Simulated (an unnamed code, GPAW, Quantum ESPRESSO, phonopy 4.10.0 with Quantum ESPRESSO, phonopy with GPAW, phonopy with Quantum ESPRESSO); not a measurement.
## BeSi3 (Pm-3m): converging finite-displacement phonons: force constants by phonopy, Quantum ESPRESSO LDA (own cell)

phonopy 4.10.0 with Quantum ESPRESSO 7.5; DFT LDA, plane waves, GBRV ultrasoft pseudopotentials.

The structure was built from a prototype and need not be the compound's stable phase.

The structure is cubic, space group Pm-3m (No. 221). Conventional cell: a = 3.665 Å, b = 3.665 Å, c = 3.665 Å, α = 90.00°, β = 90.00°, γ = 90.00°. Nearest to Be lie 12 Si at 2.59 Å. Si has 4 Be at 2.59 Å and 8 Si at 2.59 Å nearest. Farther neighbours are not listed.

Numbers from this step:

| Item | Value |
| --- | --- |
| highest optical zone-centre mode (no LO-TO term) | 347.9 cm⁻¹ |
| lowest optical zone-centre mode | -106.8 cm⁻¹ |

No LO-TO term; unit eigenvectors of the mass-weighted matrix. The modes at Γ (shares of kinetic energy by element, %) (negative means imaginary):

```
mode  frequency (cm⁻¹)  symmetry  Be %  Si %
   1            -106.8       T1u    71    29
   2            -106.8       T1u    71    29
   3            -106.8       T1u    71    29
   4             -55.1       T2u     0   100
   5             -55.1       T2u     0   100
   6             -55.1       T2u     0   100
   7               0.0       T1u    10    90
   8               0.0       T1u    10    90
   9               0.0       T1u    10    90
  10             347.9       T1u    20    80
  11             347.9       T1u    20    80
  12             347.9       T1u    20    80
```

Displacements in mode 2 (-106.8 cm⁻¹), the largest set to 1:
```
Be1  0.02  0.10  1.00
Si2 -0.01  0.00  0.02
Si3  0.00 -0.03  0.02
Si4  0.00  0.00 -0.36
```

Displacements in mode 12 (347.9 cm⁻¹), the largest set to 1:
```
Be1  0.00  0.01  1.00
Si2  0.00  0.00 -0.57
Si3  0.00  0.01 -0.57
Si4  0.00  0.00  0.81
```

The lowest optical mode at Γ is imaginary, 107i cm⁻¹.

**Question.** Which input gives these results?

The system, level and task follow from the heading and the kind of results. Meshes, cutoffs and thresholds can't be read from the results; these are the ones that the run used.

phonons.py

```python
import numpy as np
import phonopy

ph = phonopy.load('phonopy_disp.yaml', produce_fc=False, is_nac=False)
f = np.load('forces.npy')
ph.forces = f - f.mean(axis=1, keepdims=True)
ph.produce_force_constants()
ph.symmetrize_force_constants()
ph.run_qpoints([[0, 0, 0]])
print('THz', np.round(ph.qpoints.frequencies[0], 3))
ph.set_irreps([0, 0, 0], degeneracy_tolerance=0.05)
ph.show_irreps()
```

Command:

```sh
$ python phonons.py
```

The run (Quantum ESPRESSO, forces on displaced supercells, LDA, BeSi3, 4 atoms, k-mesh 12×12×12, supercell 1×1×1) took 69 s on 4 threads of Arm Neoverse V1, shared host.

[Host names and launcher messages were left out of these logs when they were recorded.]

[Logs are printed without paths, hosts, clocks, repeated set-up lines and the standing remarks that a program may print on its own settings, such as how far it seeks lower states.]

[Hosts, paths, dates, database ids (printed as entryN), source tags and the programs' standing remarks are cut or masked in the printed files.]
